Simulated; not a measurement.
Computed results, one entry a study.

## How much does Cr in W(100), 2x2 scatter?

The cell holds 72 atoms: 71 W and 1 Cr. Its edges and angles: a = 6.330 Å, b = 6.330 Å, c = 28.483 Å, α = 90.0°, β = 90.0°, γ = 90.0°. It derives from W. Regions: lead, 40 atoms (40 W); scattering region, 32 atoms (31 W and 1 Cr). The structure is stacked along c, and the current runs across the ab planes.

* method: plane-wave DFT, PBE, PAW files, collinear spin; relaxation with the lead's layers held; PAW set soft_1 (and 2 further levels or steps)
* program: unnamed code
* settings of one run: cutoff 420 eV, 4×4×1 k-mesh, Fermi-Dirac occupations, smearing width 0.1 eV, face W(100), defect Cr, site substitutional, lateral cell 2x2, PAW set soft 1, starting moments on Cr, summing to 2.5 μB
* cost: 3 runs, 1.7 h in all on 4 threads of Arm Neoverse V1, shared host (the runs of this entry)
* notes: The program’s warnings: seeded moment not kept, slots ram shed and symmetry narrowed by constraints. Spin-orbit coupling is left out, which matters for W. One magnetic start was tried, and the two spins conduct in parallel without mixing.
* share of channels that pass, rigid: 0.967
* area resistance, rigid: 0.0349 fΩ m²
* resistivity per at.% from the area resistance, times 3/4, rigid: 0.662 µΩ cm
* share of channels that pass, relaxed: 0.956
* area resistance, relaxed: 0.0459 fΩ m²
* resistivity per at.% from the area resistance, times 3/4, relaxed: 0.871 µΩ cm

The plane of defects adds 0.046 fΩ m². Scaled to one atomic per cent that is 1.2 µΩ cm as it stands and 0.87 with the factor 3/4 for isotropic scattering on a spherical Fermi surface. These are rough estimates of the dilute value, not bounds. One Cr in each 2x2 cell reflects 4.4 % of the lead's channels.

[Hosts, paths, dates, database ids (printed as entryN), source tags and the programs' standing remarks are cut or masked in the printed files.]
